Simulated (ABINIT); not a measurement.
## MgInH3 (Pm-3m): zone-centre phonons

Aim: the zone-centre modes of MgInH3 (Pm-3m).

Calculated with ABINIT 10.8.3; DFT LDA, scalar-relativistic, plane waves, HGH norm-conserving pseudopotentials.

The structure was built from a prototype and need not be the compound's stable phase.

## 1. The structure

The structure is cubic, space group Pm-3m (No. 221). The conventional cell has a = 4.057 Å, b = 4.057 Å, c = 4.057 Å, α = 90.00°, β = 90.00°, γ = 90.00°. Nearest to In lie 12 H at 2.87 Å. Nearest to Mg lie 6 H at 2.03 Å. H has 2 Mg at 2.03 Å nearest. Farther neighbours are not listed.

Coordinates:

```cif
data_structure
_symmetry_space_group_name_H-M 'Pm-3m'
_symmetry_Int_Tables_number 221
_cell_length_a 4.0572
_cell_length_b 4.0572
_cell_length_c 4.0572
_cell_angle_alpha 90.000
_cell_angle_beta 90.000
_cell_angle_gamma 90.000
_cell_volume 66.79
loop_
_atom_site_label
_atom_site_type_symbol
_atom_site_symmetry_multiplicity
_atom_site_Wyckoff_symbol
_atom_site_fract_x
_atom_site_fract_y
_atom_site_fract_z
_atom_site_occupancy
In1 In 1 a 0.00000 0.00000 0.00000 1
Mg1 Mg 1 b 0.50000 0.50000 0.50000 1
H1 H 3 c 0.50000 0.50000 0.00000 1
```

## 2. A probe with smearing

A first run with smearing and empty bands tells whether the crystal has a gap, which decides between fixed occupations and smearing later on.

Contents of probe.abi:

```
# ground state
tolvrs 1.0d-08
prtden 1
prtwf 1

# basis, mesh and filling
ecut 35.0
ixc 7
ngkpt 4 4 4
nshiftk 1
shiftk 0.0 0.0 0.0
istwfk *1
occopt 7
tsmear 0.005
nband 9
nstep 100
diemac 9.0
prtebands 0
prtgsr 0

# cell and atoms
acell 7.666996833 7.666996833 7.666996833
rprim 
    1.0 0.0 0.0
    0.0 1.0 0.0
    0.0 0.0 1.0
ntypat 3
znucl 49 12 1
natom 5
typat 1 2 3 3 3
xred 
    0.0 0.0 0.0
    0.5 0.5 0.5
    0.5 0.5 0.0
    0.5 0.0 0.5
    0.0 0.5 0.5
pp_dirpath "./pseudo"
pseudos "In.hgh, Mg.hgh, H.hgh"
```

Launch:

```bash
OMP_NUM_THREADS=1 mpirun -n 4 abinit probe.abi > probe.log
```

Numbers of over 12 decimals in the logs are rounded to 6 here.

probe.abo, the main output file:

```text
[banners, grids, parts of the stress and lines that vanish by symmetry left out]
- input  file    -> probe.abi
- output file    -> probe.abo
- root for input  files -> probei
[...]
Symmetries : space group Pm -3 m (#221); Bravais cP (primitive cubic)
[...]
mpw =        4492          nfft =       91125          nkpt =          10
[...]
== DATASET  1 ==================================================================
[...]
cutoff_energies: {ecut:  35.0, pawecutdg:  -1.0, }
[...]
Exchange-correlation functional for the present dataset will be:
  LDA: Perdew-Wang 92 LSD fit to Ceperley-Alder data - ixc=7
[...]
ETOT  1  -4.634479    -4.634E+00 2.223E-02 3.286E+01
 ETOT  2  -4.645097    -1.062E-02 2.325E-04 4.567E+00
 ETOT  3  -4.645359    -2.618E-04 2.243E-05 4.825E-02
 ETOT  4  -4.645368    -9.129E-06 3.997E-05 5.158E-03
 ETOT  5  -4.645368    -4.454E-07 4.374E-06 2.762E-05
 ETOT  6  -4.645368    -1.453E-09 9.878E-06 4.234E-07
 ETOT  7  -4.645368    -2.567E-11 1.182E-06 8.827E-09
 At SCF step    7       vres2   =  8.83E-09 < tolvrs=  1.00E-08 =>converged.
[...]
sigma(1 1)=  1.77002550E-04  sigma(3 2)=  0.00000000E+00
  sigma(2 2)=  1.77002550E-04  sigma(3 1)=  0.00000000E+00
  sigma(3 3)=  1.77002550E-04  sigma(2 1)=  0.00000000E+00
[...]
convergence: {deltae: -2.567E-11, res2:  8.827E-09, residm:  1.182E-06, diffor: null, }
etotal    :  -4.64536845E+00
[...]
sigma(1 1)=  1.77002550E-04  sigma(3 2)=  0.00000000E+00
  sigma(2 2)=  1.77002550E-04  sigma(3 1)=  0.00000000E+00
  sigma(3 3)=  1.77002550E-04  sigma(2 1)=  0.00000000E+00
[...]
- sigma(1 1)=  5.20759481E+00  sigma(3 2)=  0.00000000E+00
- sigma(2 2)=  5.20759481E+00  sigma(3 1)=  0.00000000E+00
- sigma(3 3)=  5.20759481E+00  sigma(2 1)=  0.00000000E+00
[...]
fcart     -0.0000000000E+00 -0.0000000000E+00 -0.0000000000E+00
           strten      1.7700254986E-04  1.7700254986E-04  1.7700254986E-04
================================================================================

[key lines of the parts left out:]
pressure_GPa:  -5.2076E+00
```

Run time: 4.1 s. Hardware: 4 MPI ranks of Arm Neoverse V1, shared host; 15 s of CPU time.

Numbers from this step:

| Quantity | Value |
| --- | --- |
| volume per atom | 13.36 Å³ |
| pressure | -5.208 GPa |
| gap on the k-mesh | 0.009252 eV |

No gap opens on this mesh, so smearing is kept; the printed pressure holds the stress of the finite basis too.

## 3. Rough relaxation

The typed start is rough, so a first relaxation with smearing and loose thresholds takes it towards rest cheaply.

Contents of prerelax.abi:

```
# relaxation
ionmov 2
optcell 2
dilatmx 1.15
chkdilatmx 0
ntime 40
tolmxf 3.0d-04
tolvrs 1.0d-10
prtwf 0
prtden 0
chksymtnons 0

# basis, mesh and filling
ecut 35.0
ecutsm 3.0
ixc 7
ngkpt 4 4 4
nshiftk 1
shiftk 0.0 0.0 0.0
istwfk *1
occopt 7
tsmear 0.005
nband 9
nstep 100
diemac 1000000.0
prtebands 0
prtgsr 0

# cell and atoms
acell 7.666996833 7.666996833 7.666996833
rprim 
    1.0 0.0 0.0
    0.0 1.0 0.0
    0.0 0.0 1.0
ntypat 3
znucl 49 12 1
natom 5
typat 1 2 3 3 3
xred 
    0.0 0.0 0.0
    0.5 0.5 0.5
    0.5 0.5 0.0
    0.5 0.0 0.5
    0.0 0.5 0.5
pp_dirpath "./pseudo"
pseudos "In.hgh, Mg.hgh, H.hgh"
```

Launch:

```bash
OMP_NUM_THREADS=1 mpirun -n 4 abinit prerelax.abi > prerelax.log
```

prerelax.abo, the main output file:

```text
[banners, grids, parts of the stress and lines that vanish by symmetry left out]
- input  file    -> prerelax.abi
- output file    -> prerelax.abo
- root for input  files -> prerelaxi
[...]
Symmetries : space group Pm -3 m (#221); Bravais cP (primitive cubic)
[...]
mpw =        6816          nfft =      110592          nkpt =          10
[...]
== DATASET  1 ==================================================================
[...]
cutoff_energies: {ecut:  35.0, pawecutdg:  -1.0, }
[...]
Exchange-correlation functional for the present dataset will be:
  LDA: Perdew-Wang 92 LSD fit to Ceperley-Alder data - ixc=7
[...]
ETOT  1  -4.634526    -4.635E+00 1.611E-02 3.875E+01
 ETOT  2  -4.644527    -1.000E-02 1.209E-04 8.008E+00
 ETOT  3  -4.644905    -3.776E-04 7.384E-05 2.877E-01
 ETOT  4  -4.644921    -1.611E-05 7.492E-05 2.187E-02
 ETOT  5  -4.644922    -1.280E-06 1.176E-04 2.616E-04
[...]
ETOT  7  -4.651169    -6.306E-14 4.690E-16 5.157E-12
 At SCF step    7       vres2   =  5.16E-12 < tolvrs=  1.00E-10 =>converged.
[...]
sigma(1 1)=  2.49299297E-06  sigma(3 2)=  0.00000000E+00
  sigma(2 2)=  2.49299297E-06  sigma(3 1)=  0.00000000E+00
  sigma(3 3)=  2.49299297E-06  sigma(2 1)=  0.00000000E+00
[...]
convergence: {deltae: -6.306E-14, res2:  5.157E-12, residm:  4.690E-16, diffor: null, }
etotal    :  -4.65116923E+00
[...]
At Broyd/MD step   5, gradients are converged :
[...]
sigma(1 1)=  2.49299297E-06  sigma(3 2)=  0.00000000E+00
  sigma(2 2)=  2.49299297E-06  sigma(3 1)=  0.00000000E+00
  sigma(3 3)=  2.49299297E-06  sigma(2 1)=  0.00000000E+00
[...]
- sigma(1 1)=  7.33463855E-02  sigma(3 2)=  0.00000000E+00
- sigma(2 2)=  7.33463855E-02  sigma(3 1)=  0.00000000E+00
- sigma(3 3)=  7.33463855E-02  sigma(2 1)=  0.00000000E+00
[...]
fcart     -0.0000000000E+00 -0.0000000000E+00 -0.0000000000E+00
           strten      2.4929929704E-06  2.4929929704E-06  2.4929929704E-06
================================================================================

[key lines of the parts left out:]
pressure_GPa:  -7.3346E-02
Total energy (etotal) [Ha]= -4.65116923320525E+00
```

The job ended after 19 s (4 MPI ranks).

The steps of the relaxation:

| step | energy less that of the first step (eV) | largest force (eV/Å) | volume (Å³) |
| --- | --- | --- | --- |
| 1 | 0.0000 | 0.0000 | 66.79 |
| 2 | -0.0278 | 0.0000 | 65.82 |
| 3 | -0.0980 | 0.0000 | 52.35 |
| 4 | -0.1672 | 0.0000 | 58.39 |
| 5 | -0.1700 | 0.0000 | 57.42 |

| conventional cell, symmetrised | before | after | change |
| --- | --- | --- | --- |
| a (Å) | 4.057 | 3.858 | -4.9 % |
| b (Å) | 4.057 | 3.858 | -4.9 % |
| c (Å) | 4.057 | 3.858 | -4.9 % |
| volume (Å³/atom) | 13.36 | 11.48 | -14.0 % |

Final coordinates:

```xyz
5
Lattice="3.8579 0.0000 0.0000 0.0000 3.8579 0.0000 0.0000 0.0000 3.8579" Properties=species:S:1:pos:R:3 pbc="T T T"
In    0.0000    0.0000    0.0000
Mg    1.9290    1.9290    1.9290
H     1.9290    1.9290    0.0000
H     1.9290    0.0000    1.9290
H     0.0000    1.9290    1.9290
```

Read from the output:

```yaml
volume_per_atom: 11.48 Å³
pressure: -0.07335 GPa
gap_on_the_k_mesh: 0 eV
```

The volume changes by -14.0 % in this run and stands -14.0 % from the first cell.

## 4. Rough relaxation

The cell changed much, so the rough relaxation is repeated on a basis made for the new cell.

prerelax.abi: that of step 3 with these lines changed.

```diff
@@ -29,3 +29,3 @@
 # cell and atoms
-acell 7.666996833 7.666996833 7.666996833
+acell 7.290378047 7.290378047 7.290378047
 rprim
```

prerelax.abo, the main output file:

```text
[banners, grids, parts of the stress and lines that vanish by symmetry left out]
- input  file    -> prerelax.abi
- output file    -> prerelax.abo
- root for input  files -> prerelaxi
[...]
Symmetries : space group Pm -3 m (#221); Bravais cP (primitive cubic)
[...]
mpw =        5866          nfft =      110592          nkpt =          10
[...]
== DATASET  1 ==================================================================
[...]
cutoff_energies: {ecut:  35.0, pawecutdg:  -1.0, }
[...]
Exchange-correlation functional for the present dataset will be:
  LDA: Perdew-Wang 92 LSD fit to Ceperley-Alder data - ixc=7
[...]
ETOT  1  -4.640323    -4.640E+00 1.263E-02 3.882E+01
 ETOT  2  -4.650893    -1.057E-02 7.564E-04 6.311E+00
 ETOT  3  -4.651158    -2.642E-04 2.632E-04 2.430E-01
 ETOT  4  -4.651169    -1.117E-05 5.266E-05 1.185E-02
 ETOT  5  -4.651169    -5.507E-07 3.901E-05 9.846E-05
 ETOT  6  -4.651169    -3.475E-09 3.419E-05 1.682E-06
 ETOT  7  -4.651169    -8.821E-11 2.432E-05 3.796E-08
 ETOT  8  -4.651169    -2.196E-12 2.128E-05 3.852E-10
 ETOT  9  -4.651169     4.441E-15 1.389E-05 7.077E-13
 At SCF step    9       vres2   =  7.08E-13 < tolvrs=  1.00E-10 =>converged.
[...]
sigma(1 1)=  2.49302812E-06  sigma(3 2)=  0.00000000E+00
  sigma(2 2)=  2.49302812E-06  sigma(3 1)=  0.00000000E+00
  sigma(3 3)=  2.49302812E-06  sigma(2 1)=  0.00000000E+00
[...]
convergence: {deltae:  4.441E-15, res2:  7.077E-13, residm:  1.389E-05, diffor: null, }
etotal    :  -4.65116923E+00
[...]
At Broyd/MD step   1, gradients are converged :
[...]
sigma(1 1)=  2.49302812E-06  sigma(3 2)=  0.00000000E+00
  sigma(2 2)=  2.49302812E-06  sigma(3 1)=  0.00000000E+00
  sigma(3 3)=  2.49302812E-06  sigma(2 1)=  0.00000000E+00
[...]
- sigma(1 1)=  7.33474195E-02  sigma(3 2)=  0.00000000E+00
- sigma(2 2)=  7.33474195E-02  sigma(3 1)=  0.00000000E+00
- sigma(3 3)=  7.33474195E-02  sigma(2 1)=  0.00000000E+00
[...]
fcart     -0.0000000000E+00 -0.0000000000E+00 -0.0000000000E+00
           strten      2.4930281158E-06  2.4930281158E-06  2.4930281158E-06
================================================================================

[key lines of the parts left out:]
pressure_GPa:  -7.3347E-02
Total energy (etotal) [Ha]= -4.65116923320525E+00
```

Run time: 4.8 s. Hardware: 4 MPI ranks; 18 s of CPU time.

Little changed from the start: no atom moved by 0.005 Å and no cell edge by 0.1 %.

The volume changes by +0.0 % in this run and stands -14.0 % from the first cell.

## 5. Relaxing the cell and atoms

The harmonic expansion needs vanishing forces, and a free crystal bears no stress, so cell and atoms are brought to rest. Stress is more sensitive to the basis than forces are: the last 3 Ha under the cutoff are smoothed with ecutsm, and the cutoff is raised above that of the later runs.

relax.abi, as its differences from prerelax.abi of step 4:

```diff
@@ -3,7 +3,6 @@
 optcell 2
-dilatmx 1.15
-chkdilatmx 0
+dilatmx 1.08
 ntime 40
-tolmxf 3.0d-04
-tolvrs 1.0d-10
+tolmxf 1.0d-05
+tolvrs 1.0d-14
 prtwf 0
@@ -13,6 +12,6 @@
 # basis, mesh and filling
-ecut 35.0
+ecut 43.0
 ecutsm 3.0
 ixc 7
-ngkpt 4 4 4
+ngkpt 6 6 6
 nshiftk 1
@@ -21,3 +20,3 @@
 occopt 7
-tsmear 0.005
+tsmear 0.01
 nband 9
```

Launch:

```bash
OMP_NUM_THREADS=1 mpirun -n 4 abinit relax.abi > relax.log
```

relax.abo, the main output file:

```text
[banners, grids, parts of the stress and lines that vanish by symmetry left out]
- input  file    -> relax.abi
- output file    -> relax.abo
- root for input  files -> relaxi
[...]
Symmetries : space group Pm -3 m (#221); Bravais cP (primitive cubic)
[...]
mpw =        6704          nfft =      110592          nkpt =          20
[...]
== DATASET  1 ==================================================================
[...]
cutoff_energies: {ecut:  43.0, pawecutdg:  -1.0, }
[...]
Exchange-correlation functional for the present dataset will be:
  LDA: Perdew-Wang 92 LSD fit to Ceperley-Alder data - ixc=7
[...]
ETOT  1  -4.639712    -4.640E+00 1.615E-02 3.822E+01
 ETOT  2  -4.653484    -1.377E-02 4.924E-04 6.876E+00
 ETOT  3  -4.653784    -3.008E-04 2.975E-04 2.414E-01
 ETOT  4  -4.653797    -1.220E-05 5.487E-05 1.415E-02
 ETOT  5  -4.653797    -6.997E-07 8.133E-05 1.287E-04
[...]
At SCF step   10       vres2   =  7.65E-15 < tolvrs=  1.00E-14 =>converged.
[...]
sigma(1 1)=  1.17864327E-06  sigma(3 2)=  0.00000000E+00
  sigma(2 2)=  1.17864327E-06  sigma(3 1)=  0.00000000E+00
  sigma(3 3)=  1.17864327E-06  sigma(2 1)=  0.00000000E+00
[...]
convergence: {deltae:  9.592E-14, res2:  7.653E-15, residm:  1.086E-06, diffor: null, }
etotal    :  -4.65379721E+00
[...]
ETOT  1  -4.653797    -4.654E+00 7.330E-07 2.512E-05
[...]
At SCF step    7       vres2   =  2.79E-16 < tolvrs=  1.00E-14 =>converged.
[...]
sigma(1 1)=  1.04085128E-06  sigma(3 2)=  0.00000000E+00
  sigma(2 2)=  1.04085128E-06  sigma(3 1)=  0.00000000E+00
  sigma(3 3)=  1.04085128E-06  sigma(2 1)=  0.00000000E+00
[...]
convergence: {deltae: -1.954E-14, res2:  2.791E-16, residm:  1.941E-08, diffor: null, }
etotal    :  -4.65379726E+00
[...]
ETOT  1  -4.653797    -4.654E+00 1.110E-04 1.430E-03
[...]
ETOT  7  -4.653797     1.776E-15 1.264E-08 1.579E-14
 ETOT  8  -4.653797     1.084E-13 1.780E-07 2.372E-16
 At SCF step    8       vres2   =  2.37E-16 < tolvrs=  1.00E-14 =>converged.
[...]
sigma(1 1)=  7.57011041E-10  sigma(3 2)=  0.00000000E+00
  sigma(2 2)=  7.57011041E-10  sigma(3 1)=  0.00000000E+00
  sigma(3 3)=  7.57011041E-10  sigma(2 1)=  0.00000000E+00
[...]
convergence: {deltae:  1.084E-13, res2:  2.372E-16, residm:  1.780E-07, diffor: null, }
etotal    :  -4.65379742E+00
[...]
At Broyd/MD step   3, gradients are converged :
[...]
sigma(1 1)=  7.57011041E-10  sigma(3 2)=  0.00000000E+00
  sigma(2 2)=  7.57011041E-10  sigma(3 1)=  0.00000000E+00
  sigma(3 3)=  7.57011041E-10  sigma(2 1)=  0.00000000E+00
[...]
- sigma(1 1)=  2.22720338E-05  sigma(3 2)=  0.00000000E+00
- sigma(2 2)=  2.22720338E-05  sigma(3 1)=  0.00000000E+00
- sigma(3 3)=  2.22720338E-05  sigma(2 1)=  0.00000000E+00
[...]
fcart     -0.0000000000E+00 -0.0000000000E+00 -0.0000000000E+00
           strten      7.5701104066E-10  7.5701104066E-10  7.5701104055E-10
================================================================================

[key lines of the parts left out:]
pressure_GPa:  -2.2272E-05
Total energy (etotal) [Ha]= -4.65379742007394E+00
```

The job ended after 19 s (4 MPI ranks; 77 s of CPU time).

Little changed from the start: no atom moved by 0.005 Å and no cell edge by 0.1 %.

Numbers from this step:

- volume per atom: 11.47 Å³
- pressure: -2.23e-5 GPa

The volume changes by -0.1 % in this run and stands -14.1 % from the first cell.

## 6. Ground state

The response is built on these wavefunctions, so the potential is converged far more tightly than an energy would need. Smearing stays on, as the first look found no gap above 0.3 eV.

Contents of gs.abi:

```
# ground state
tolvrs 1.0d-16
prtden 1
prtwf 1

# basis, mesh and filling
ecut 35.0
ixc 7
ngkpt 6 6 6
nshiftk 1
shiftk 0.0 0.0 0.0
istwfk *1
occopt 7
tsmear 0.01
nband 9
nstep 100
diemac 1000000.0
prtebands 0
prtgsr 0

# cell and atoms
acell 7.288174795 7.288174795 7.288174795
rprim 
    1.0 0.0 0.0
    0.0 1.0 0.0
    0.0 0.0 1.0
ntypat 3
znucl 49 12 1
natom 5
typat 1 2 3 3 3
xred 
    0.0 0.0 0.0
    0.5 0.5 0.5
    0.5 0.5 0.0
    0.5 0.0 0.5
    0.0 0.5 0.5
pp_dirpath "./pseudo"
pseudos "In.hgh, Mg.hgh, H.hgh"
```

Launch:

```bash
OMP_NUM_THREADS=1 mpirun -n 4 abinit gs.abi > gs.log
```

gs.abo, the main output file:

```text
[banners, grids, parts of the stress and lines that vanish by symmetry left out]
- input  file    -> gs.abi
- output file    -> gs.abo
- root for input  files -> gsi
[...]
Symmetries : space group Pm -3 m (#221); Bravais cP (primitive cubic)
[...]
mpw =        3887          nfft =       64000          nkpt =          20
[...]
== DATASET  1 ==================================================================
[...]
cutoff_energies: {ecut:  35.0, pawecutdg:  -1.0, }
[...]
Exchange-correlation functional for the present dataset will be:
  LDA: Perdew-Wang 92 LSD fit to Ceperley-Alder data - ixc=7
[...]
ETOT  1  -4.640989    -4.641E+00 1.015E-02 2.358E+01
 ETOT  2  -4.651961    -1.097E-02 1.503E-03 2.948E+00
 ETOT  3  -4.652166    -2.048E-04 1.495E-04 9.437E-02
 ETOT  4  -4.652174    -7.926E-06 2.008E-04 6.299E-03
 ETOT  5  -4.652174    -5.477E-07 5.921E-05 3.264E-05
[...]
ETOT 10  -4.652174     1.767E-13 5.484E-06 2.857E-15
 ETOT 11  -4.652174     8.171E-14 4.848E-06 3.403E-17
 At SCF step   11       vres2   =  3.40E-17 < tolvrs=  1.00E-16 =>converged.
[...]
sigma(1 1)=  1.81309929E-05  sigma(3 2)=  0.00000000E+00
  sigma(2 2)=  1.81309929E-05  sigma(3 1)=  0.00000000E+00
  sigma(3 3)=  1.81309929E-05  sigma(2 1)=  0.00000000E+00
[...]
convergence: {deltae:  8.171E-14, res2:  3.403E-17, residm:  4.848E-06, diffor: null, }
etotal    :  -4.65217448E+00
[...]
sigma(1 1)=  1.81309929E-05  sigma(3 2)=  0.00000000E+00
  sigma(2 2)=  1.81309929E-05  sigma(3 1)=  0.00000000E+00
  sigma(3 3)=  1.81309929E-05  sigma(2 1)=  0.00000000E+00
[...]
- sigma(1 1)=  5.33432229E-01  sigma(3 2)=  0.00000000E+00
- sigma(2 2)=  5.33432229E-01  sigma(3 1)=  0.00000000E+00
- sigma(3 3)=  5.33432229E-01  sigma(2 1)=  0.00000000E+00
[...]
fcart     -0.0000000000E+00 -0.0000000000E+00 -0.0000000000E+00
           strten      1.8130992928E-05  1.8130992928E-05  1.8130992928E-05
================================================================================

[key lines of the parts left out:]
pressure_GPa:  -5.3343E-01
```

Run time: 6.1 s. Hardware: 4 MPI ranks.

This step gave:

```
pressure : -0.5334 GPa
```

The cell stands at -0.53 GPa: the relaxation ran with a smoothed and higher cutoff, and the difference is a stress of the finite basis.

[end of part 1 of 4]

[Host names and launcher messages were left out of these logs when they were recorded.]

[Logs are printed without paths, hosts, clocks, repeated set-up lines and the standing remarks that a program may print on its own settings, such as how far it seeks lower states.]

[Hosts, paths, dates, database ids (printed as entryN), source tags and the programs' standing remarks are cut or masked in the printed files.]
